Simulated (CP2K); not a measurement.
# NEXAFS of 3-carboxypyridine from linear-response TDDFT

Wanted: line positions and strengths at the C K edge of 3-carboxypyridine.

Method: linear-response TDDFT with core-valence separation, all-electron GAPW, in CP2K 2026.2.

## 1. Set-up

Bond lengths: O1–C2 1.216 Å, C2–O3 1.345 Å, C2–C4 1.474 Å, C4–C5 1.396 Å, C5–C6 1.394 Å, C6–C7 1.387 Å, C7–N8 1.351 Å, C4–C9 1.388 Å, N8–C9 1.357 Å, O3–H10 0.981 Å, C5–H11 1.087 Å, C6–H12 1.085 Å, C7–H13 1.087 Å, C9–H14 1.087 Å. Angles: O1–C2–O3 121.5°, O1–C2–C4 125.9°, O3–C2–C4 112.7°, C2–O3–H10 104.1°, C2–C4–C5 123.4°, C2–C4–C9 118.6°, C5–C4–C9 118.0°, C4–C5–C6 119.3°, C4–C5–H11 120.9°, C6–C5–H11 119.7°, C5–C6–C7 118.4°, C5–C6–H12 121.0°, C7–C6–H12 120.6°, C6–C7–N8 123.7°.

## 2. Relaxing the start structure

The start structure is a rough guess, built from the bonding pattern.

run.inp reads:

```
&GLOBAL
  PROJECT mol
  RUN_TYPE GEO_OPT
  PRINT_LEVEL LOW
  PREFERRED_DIAG_LIBRARY SCALAPACK
&END GLOBAL
&MOTION
  &GEO_OPT
    OPTIMIZER BFGS
    MAX_ITER 60
    MAX_FORCE 6.0E-4
    MAX_DR 6.0E-3
    RMS_DR 3.0E-3
  &END GEO_OPT
&END MOTION
&FORCE_EVAL
  &DFT
    BASIS_SET_FILE_NAME BASIS_MOLOPT_UZH
    POTENTIAL_FILE_NAME POTENTIAL_UZH
    CHARGE 0
    &MGRID
      CUTOFF 320
      REL_CUTOFF 40
    &END MGRID
    &SCF
      EPS_SCF 1.0E-6
      MAX_SCF 60
    &END SCF
    &XC
      &XC_FUNCTIONAL PBE
      &END XC_FUNCTIONAL
    &END XC
  &END DFT
  &SUBSYS
    &CELL
      ABC 14 14 14
      PERIODIC XYZ
    &END CELL
    &TOPOLOGY
      &CENTER_COORDINATES
      &END CENTER_COORDINATES
    &END TOPOLOGY
    &COORD
      O     2.675500   -1.080600   -0.365500
      C     1.954900   -0.137700   -0.098300
      O     2.462600    1.071600    0.198500
      C     0.481900   -0.161400   -0.057200
      C    -0.295500    0.955200    0.256800
      C    -1.684200    0.837800    0.270900
      C    -2.245000   -0.394100   -0.030100
      N    -1.521400   -1.493000   -0.337800
      C    -0.171800   -1.352100   -0.344600
      H     3.433200    0.945500    0.134800
      H     0.167100    1.910500    0.489300
      H    -2.314300    1.687300    0.511000
      H    -3.322600   -0.534000   -0.031800
      H     0.379600   -2.255100   -0.596000
    &END COORD
    &KIND O
      BASIS_SET TZV2P-MOLOPT-PBE-GTH-q6
      POTENTIAL GTH-PBE-q6
    &END KIND
    &KIND C
      BASIS_SET TZV2P-MOLOPT-PBE-GTH-q4
      POTENTIAL GTH-PBE-q4
    &END KIND
    &KIND N
      BASIS_SET TZV2P-MOLOPT-PBE-GTH-q5
      POTENTIAL GTH-PBE-q5
    &END KIND
    &KIND H
      BASIS_SET TZV2P-MOLOPT-PBE-GTH-q1
      POTENTIAL GTH-PBE-q1
    &END KIND
  &END SUBSYS
&END FORCE_EVAL
```

Run with:

```console
$ OMP_NUM_THREADS=2 cp2k.psmp -i run.inp -o run.out
```

Numbers of over 12 decimals in the logs are rounded to 6 here.

Log:

```text
 [... set-up and first SCF ...]
    21 DIIS/Diag.  0.87E-06    1.9     0.00000059       -79.0935687595  1.85E-13
  *** SCF run converged in    21 steps ***
  Electronic density on regular grids:        -46.0000000072       -0.0000000072
  Core density on regular grids:               45.9999999972       -0.0000000028
  Total charge density on r-space grids:       -0.0000000100
  Total charge density g-space grids:          -0.0000000100
  Overlap energy of the core charge distribution:               2.95134e-06
[...]
Total charge density on r-space grids:        0.0000000410
  Total charge density g-space grids:           0.0000000410
  Overlap energy of the core charge distribution:               2.60259e-06
  Self energy of the core charge distribution:               -194.952663
  Core Hamiltonian energy:                                     58.386340
  Hartree energy:                                              79.174818
  Exchange-correlation energy:                                -21.704386
  Total energy:                                               -79.095887
 ENERGY| Total FORCE_EVAL ( QS ) energy [hartree]            -79.095887
```

It took 9 min on 2 threads of Arm Neoverse V1, shared host; peak memory 1.6 GiB; 15 min of CPU time.

The optimisation converged. Bond lengths (Å): O1–C2 1.223, C2–O3 1.374, C2–C4 1.486, C4–C5 1.402, C4–C9 1.405, C5–C6 1.393, C6–C7 1.398, C7–N8 1.347, N8–C9 1.340, O–H 0.979, C–H 1.088 to 1.093.

## 3. C K edge, PBEh(45%), aug-cc-pVDZ

One atom of each bonding pattern is excited: C2 (bonded to C and 2 O), C4 (bonded to 3 C), C5 (bonded to 2 C and H), C6 (bonded to 2 C and H), C7 (bonded to C, N and H) and C9 (bonded to C, N and H).

run.inp reads:

```
&GLOBAL
  PROJECT mol
  RUN_TYPE ENERGY
  PRINT_LEVEL LOW
  PREFERRED_DIAG_LIBRARY SCALAPACK
&END GLOBAL
&FORCE_EVAL
  &DFT
    BASIS_SET_FILE_NAME EMSL_BASIS_SETS
    POTENTIAL_FILE_NAME POTENTIAL
    AUTO_BASIS RI_XAS MEDIUM
    CHARGE 0
    &MGRID
      CUTOFF 300
      REL_CUTOFF 50
      NGRIDS 5
    &END MGRID
    &QS
      METHOD GAPW
    &END QS
    &POISSON
      PERIODIC NONE
      PSOLVER WAVELET
    &END POISSON
    &SCF
      SCF_GUESS ATOMIC
      EPS_SCF 1.0E-07
      MAX_SCF 60
    &END SCF
    &XC
      &XC_FUNCTIONAL
        &HYB_GGA_XC_PBEH
          _BETA 0.45
        &END HYB_GGA_XC_PBEH
      &END XC_FUNCTIONAL
      &HF
        FRACTION 0.45
        &MEMORY
          MAX_MEMORY 4800
        &END MEMORY
      &END HF
    &END XC
    &XAS_TDP
      &DONOR_STATES
        DEFINE_EXCITED BY_INDEX
        ATOM_LIST 2 4 5 6 7 9
        STATE_TYPES 1s 1s 1s 1s 1s 1s
        N_SEARCH 9
        LOCALIZE
      &END DONOR_STATES
      TAMM_DANCOFF T
      N_EXCITED 30
      GRID C 150 200
      &KERNEL
        RI_REGION 3
        &XC_FUNCTIONAL
          &HYB_GGA_XC_PBEH
            _BETA 0.45
          &END HYB_GGA_XC_PBEH
        &END XC_FUNCTIONAL
        &EXACT_EXCHANGE
          FRACTION 0.45
        &END EXACT_EXCHANGE
      &END KERNEL
    &END XAS_TDP
    &LOCALIZE
    &END LOCALIZE
  &END DFT
  &SUBSYS
    &CELL
      ABC 15 15 15
      PERIODIC NONE
    &END CELL
    &TOPOLOGY
      &CENTER_COORDINATES
      &END CENTER_COORDINATES
    &END TOPOLOGY
    &COORD
      O     2.656375   -1.128253   -0.402912
      C     1.954663   -0.170047   -0.112588
      O     2.485435    1.056243    0.208555
      C     0.470047   -0.172848   -0.060398
      C    -0.282518    0.968007    0.250064
      C    -1.671048    0.861898    0.268907
      C    -2.251893   -0.376186   -0.020316
      N    -1.546879   -1.483828   -0.319210
      C    -0.211638   -1.369706   -0.336193
      H     3.455717    0.941736    0.142905
      H     0.215588    1.910241    0.469824
      H    -2.297098    1.721614    0.503978
      H    -3.338431   -0.492325   -0.013594
      H     0.361678   -2.266546   -0.579022
    &END COORD
    &KIND O
      BASIS_SET aug-cc-pVDZ
      POTENTIAL ALL
    &END KIND
    &KIND C
      BASIS_SET aug-cc-pVDZ
      POTENTIAL ALL
    &END KIND
    &KIND N
      BASIS_SET aug-cc-pVDZ
      POTENTIAL ALL
    &END KIND
    &KIND H
      BASIS_SET aug-cc-pVDZ
      POTENTIAL ALL
    &END KIND
  &END SUBSYS
&END FORCE_EVAL
```

Log:

```text
[banner, memory and clock lines left out]
 [... set-up lines ...]
 [... banner ...]
 TOTAL NUMBERS AND MAXIMUM NUMBERS
  Total number of            - Atomic kinds:                                   4
                             - Atoms:                                         14
                             - Shell sets:                                    97
                             - Shells:                                       106
                             - Primitive Cartesian functions:                188
                             - Cartesian basis functions:                    270
                             - Spherical basis functions:                    252
  Maximum angular momentum of the orbital basis functions:                     2
 SCF PARAMETERS         Density guess:                                    ATOMIC
                        max_scf:                                              60
                        max_scf_history:                                       0
                        max_diis:                                              4
                        eps_scf:                                        1.00E-07
                        eps_scf_history:                                0.00E+00
                        eps_diis:                                       1.00E-01
                        eps_eigval:                                     1.00E-05
                        level_shift [a.u.]:                             0.000000
                        Mixing method:                           DIRECT_P_MIXING
                        No outer SCF
 Extrapolation method: initial_guess
 Number of electrons:                                                         64
 Number of occupied orbitals:                                                 32
 Number of molecular orbitals:                                                32
 Number of orbital functions:                                                252
 Number of independent orbital functions:                                    252
 SCF WAVEFUNCTION OPTIMIZATION
  Step     Update method      Time    Convergence         Total energy    Change
     1 P_Mix/Diag. 0.40E+00   39.2     3.06527834      -439.0859780161 -4.39E+02
     2 P_Mix/Diag. 0.40E+00    6.5     1.85159114      -437.7208196791  1.37E+00
     3 P_Mix/Diag. 0.40E+00    6.5     1.10784211      -437.0955659820  6.25E-01
     4 P_Mix/Diag. 0.40E+00    6.5     0.64989955      -436.7938864186  3.02E-01
     5 P_Mix/Diag. 0.40E+00    6.3     0.37978206      -436.6402033100  1.54E-01
     6 P_Mix/Diag. 0.40E+00    6.4     0.22046461      -436.5581515445  8.21E-02
     7 P_Mix/Diag. 0.40E+00    6.4     0.12713027      -436.5127097516  4.54E-02
     8 P_Mix/Diag. 0.40E+00    6.4     0.07273774      -436.4868657215  2.58E-02
     9 DIIS/Diag.  0.13E-02    6.3     0.07988025      -436.4718958907  1.50E-02
    10 DIIS/Diag.  0.24E-03    6.3     0.00044245      -436.4502756688  2.16E-02
    11 DIIS/Diag.  0.13E-03    6.4     0.00053307      -436.4502757348 -6.61E-08
    12 DIIS/Diag.  0.72E-04    6.3     0.00032936      -436.4502757761 -4.13E-08
    13 DIIS/Diag.  0.35E-04    6.4     0.00001618      -436.4502757850 -8.83E-09
    14 DIIS/Diag.  0.87E-05    6.4     0.00000481      -436.4502757855 -5.57E-10
    15 DIIS/Diag.  0.20E-05    6.4     0.00000621      -436.4502757856 -3.93E-11
    16 DIIS/Diag.  0.96E-06    6.4     0.00000113      -436.4502757856 -3.81E-12
    17 DIIS/Diag.  0.58E-06    6.4     0.00000052      -436.4502757856 -8.53E-13
    18 DIIS/Diag.  0.24E-06    6.4     0.00000027      -436.4502757856 -6.25E-13
    19 DIIS/Diag.  0.13E-06    6.4     0.00000019      -436.4502757856 -1.14E-13
    20 DIIS/Diag.  0.71E-07    6.3     0.00000008      -436.4502757856  3.98E-13
  *** SCF run converged in    20 steps ***
  Electronic density on regular grids:        -47.2712204306       16.7287795694
  Core density on regular grids:               64.0000000000       -0.0000000000
  Hard and soft densities (Lebedev):         -354.5279973763     -337.7992170055
  Total Rho_soft + Rho1_hard - Rho1_soft      -64.0000008015
  Total charge density (r-space):              -0.0000008015
  Total Rho_soft + Rho0_soft (g-space):        -0.0000009061
  Overlap energy of the core charge distribution:               1.032e-05
  Self energy of the core charge distribution:               -375.348667
  Core Hamiltonian energy:                                    -62.190792
  Hartree energy:                                             133.040860
  Exchange-correlation energy:                                -13.298005
  Hartree-Fock Exchange energy:                               -25.146380
  GAPW| Exc from hard and soft atomic rho1:                   -19.537079
  GAPW| local Eh = 1 center integrals:                        -73.970224
  Total energy:                                              -436.450276
  !===========================================================================!
  !                              XAS TDP                                      !
  !    Starting TDDFPT driven X-rays absorption spectroscopy calculations     !
  !===========================================================================!
  # Create and initialize the XAS_TDP environment
 LOCALIZE| The spread relative to a set of orbitals is computed
[...]
# Diagonalize localized MOs wrt the KS matrix in the subspace of each excited
    atom for better donor state identification.
  # Assign the relevant subset of the    9  lowest energy MOs to excited atoms
                    Associated    Associated        Distance to   MO spread (Ang^2)
  Spin  MO index    atom index     atom kind    MO center (Ang)   -w_i ln(|z_ij|^2)
     1         4             2             C          9.493E-05           2.755E-02
     1         5             7             C          5.965E-05           2.757E-02
     1         6             9             C          6.261E-05           2.757E-02
     1         7             5             C          1.693E-05           2.757E-02
     1         8             4             C          1.070E-05           2.758E-02
     1         9             6             C          1.107E-05           2.757E-02
  # Integrating the xc kernel on the atomic grids ...
      Excited atom, natoms in RI_REGION:
                 2                    9
                 4                   11
                 5                   10
                 6                    9
                 7                    8
                 9                    9
  # Computing the RI 3-center Coulomb integrals ...
  # Computing the RI 3-center Exchange integrals for batch    1(/   3) of 2 atoms of kind: C
  # Start of calculations for donor state of type 1s for atom   6 of kind C
    The following localized MO(s) have been associated with the donor state(s)
    based on the overlap with the components of a minimal STO basis:
                                             Spin   MO index     overlap(sum)
                                                1          9          0.97669
    The next best overlap for spin 1 is 0.00000 for MO with index    1
    Mulliken population analysis retricted to the associated MO(s) yields:
                                                  Spin  MO index     charge
                                                     1         9      0.975
    Calculations done:
    First singlet XAS excitation energy (eV):                281.457340
  # Start of calculations for donor state of type 1s for atom   9 of kind C
    The following localized MO(s) have been associated with the donor state(s)
    based on the overlap with the components of a minimal STO basis:
                                             Spin   MO index     overlap(sum)
                                                1          6          0.97924
    The next best overlap for spin 1 is 0.00000 for MO with index    1
    Mulliken population analysis retricted to the associated MO(s) yields:
                                                  Spin  MO index     charge
                                                     1         6      0.978
    Calculations done:
    First singlet XAS excitation energy (eV):                281.363598
  # Computing the RI 3-center Exchange integrals for batch    2(/   3) of 2 atoms of kind: C
  # Start of calculations for donor state of type 1s for atom   5 of kind C
    The following localized MO(s) have been associated with the donor state(s)
    based on the overlap with the components of a minimal STO basis:
                                             Spin   MO index     overlap(sum)
                                                1          7          0.97200
    The next best overlap for spin 1 is 0.00000 for MO with index    1
    Mulliken population analysis retricted to the associated MO(s) yields:
                                                  Spin  MO index     charge
                                                     1         7      0.970
    Calculations done:
    First singlet XAS excitation energy (eV):                280.872544
  # Start of calculations for donor state of type 1s for atom   7 of kind C
    The following localized MO(s) have been associated with the donor state(s)
    based on the overlap with the components of a minimal STO basis:
                                             Spin   MO index     overlap(sum)
                                                1          5          0.98420
    The next best overlap for spin 1 is 0.00000 for MO with index    1
    Mulliken population analysis retricted to the associated MO(s) yields:
                                                  Spin  MO index     charge
                                                     1         5      0.983
    Calculations done:
    First singlet XAS excitation energy (eV):                281.379812
  # Computing the RI 3-center Exchange integrals for batch    3(/   3) of 2 atoms of kind: C
  # Start of calculations for donor state of type 1s for atom   2 of kind C
    The following localized MO(s) have been associated with the donor state(s)
    based on the overlap with the components of a minimal STO basis:
                                             Spin   MO index     overlap(sum)
                                                1          4          0.99309
    The next best overlap for spin 1 is 0.00000 for MO with index    1
    Mulliken population analysis retricted to the associated MO(s) yields:
                                                  Spin  MO index     charge
                                                     1         4      0.993
    Calculations done:
    First singlet XAS excitation energy (eV):                283.370595
  # Start of calculations for donor state of type 1s for atom   4 of kind C
    The following localized MO(s) have been associated with the donor state(s)
    based on the overlap with the components of a minimal STO basis:
                                             Spin   MO index     overlap(sum)
                                                1          8          0.97782
    The next best overlap for spin 1 is 0.00000 for MO with index    1
    Mulliken population analysis retricted to the associated MO(s) yields:
                                                  Spin  MO index     charge
                                                     1         8      0.976
    Calculations done:
    First singlet XAS excitation energy (eV):                281.365563
  !===========================================================================!
  !     End of TDDFPT driven X-rays absorption spectroscopy calculations      !
  !===========================================================================!
 ENERGY| Total FORCE_EVAL ( QS ) energy [hartree]           -436.450276
```

The job ended after 3.3 min (2 threads; peak memory 3.7 GiB).

(Part 1 of 2 ends here.)

[Banner, clock and machine lines of the logs are left out without a mark of their own.]

[Logs are printed without paths, hosts, clocks, repeated set-up lines and the standing remarks that a program may print on its own settings, such as how far it seeks lower states.]

[Hosts, paths, dates, database ids (printed as entryN), source tags and the programs' standing remarks are cut or masked in the printed files.]
